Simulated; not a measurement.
Records of electronic-structure calculations.

```
! title: 1T-MnSTe bilayer (AA) in a perpendicular field
! method: plane-wave DFT, PBE+U-D3(BJ), built-in PAW (and 1 further level or step)
! program: unnamed code
! settings of one run: cutoff 420 eV, 18×18×1 k-mesh, smearing width 0.05 eV, collinear spin, 2 layers, stack 1T-MnSTe bilayer (AA), Hubbard terms Mn d U_eff 4 eV, starting moments -0.24 4.07 -0.21 -0.38 3.9 -0.23 μB
! cost: 9 runs, 28 min in all on 4 threads of Arm Neoverse V1, shared host (the runs of this entry)
! notes: The run is spin-polarised, with a total moment of 7.20 μB a cell (absolute 10.13). The program’s warnings: filled band counts differ across k points, stability check not made and xc potential rough in thin density. There is no gap over 0.03 eV, with or without the field. Spin-orbit coupling is left out, which matters for the bands of elements this heavy.
! gap without field: none
! work function, upper face: 6.26 eV
! step between the vacuum levels: 1.16 eV
! equivalent conductor thickness, atoms held: 11.2 Å
CELL_PARAMETERS angstrom
3.61021 0.00000 0.00000
-1.80510 3.12653 0.00000
0.00000 0.00000 26.80640
ATOMIC_POSITIONS crystal
Te 0.66667 0.33333 0.33574
Mn 0.00000 0.00000 0.41003
S 0.33333 0.66667 0.45700
Te 0.66667 0.33333 0.54907
Mn 0.00000 0.00000 0.62055
S 0.33333 0.66667 0.66426
```

[Logs are printed without paths, hosts, clocks, repeated set-up lines and the standing remarks that a program may print on its own settings, such as how far it seeks lower states.]

[Hosts, paths, dates, database ids (printed as entryN), source tags and the programs' standing remarks are cut or masked in the printed files.]

[Maps of the electrostatic potential energy from the program leave out the sawtooth potential of an applied field or a dipole correction, so their vacuum need not be flat; planar profiles and work functions include it.]
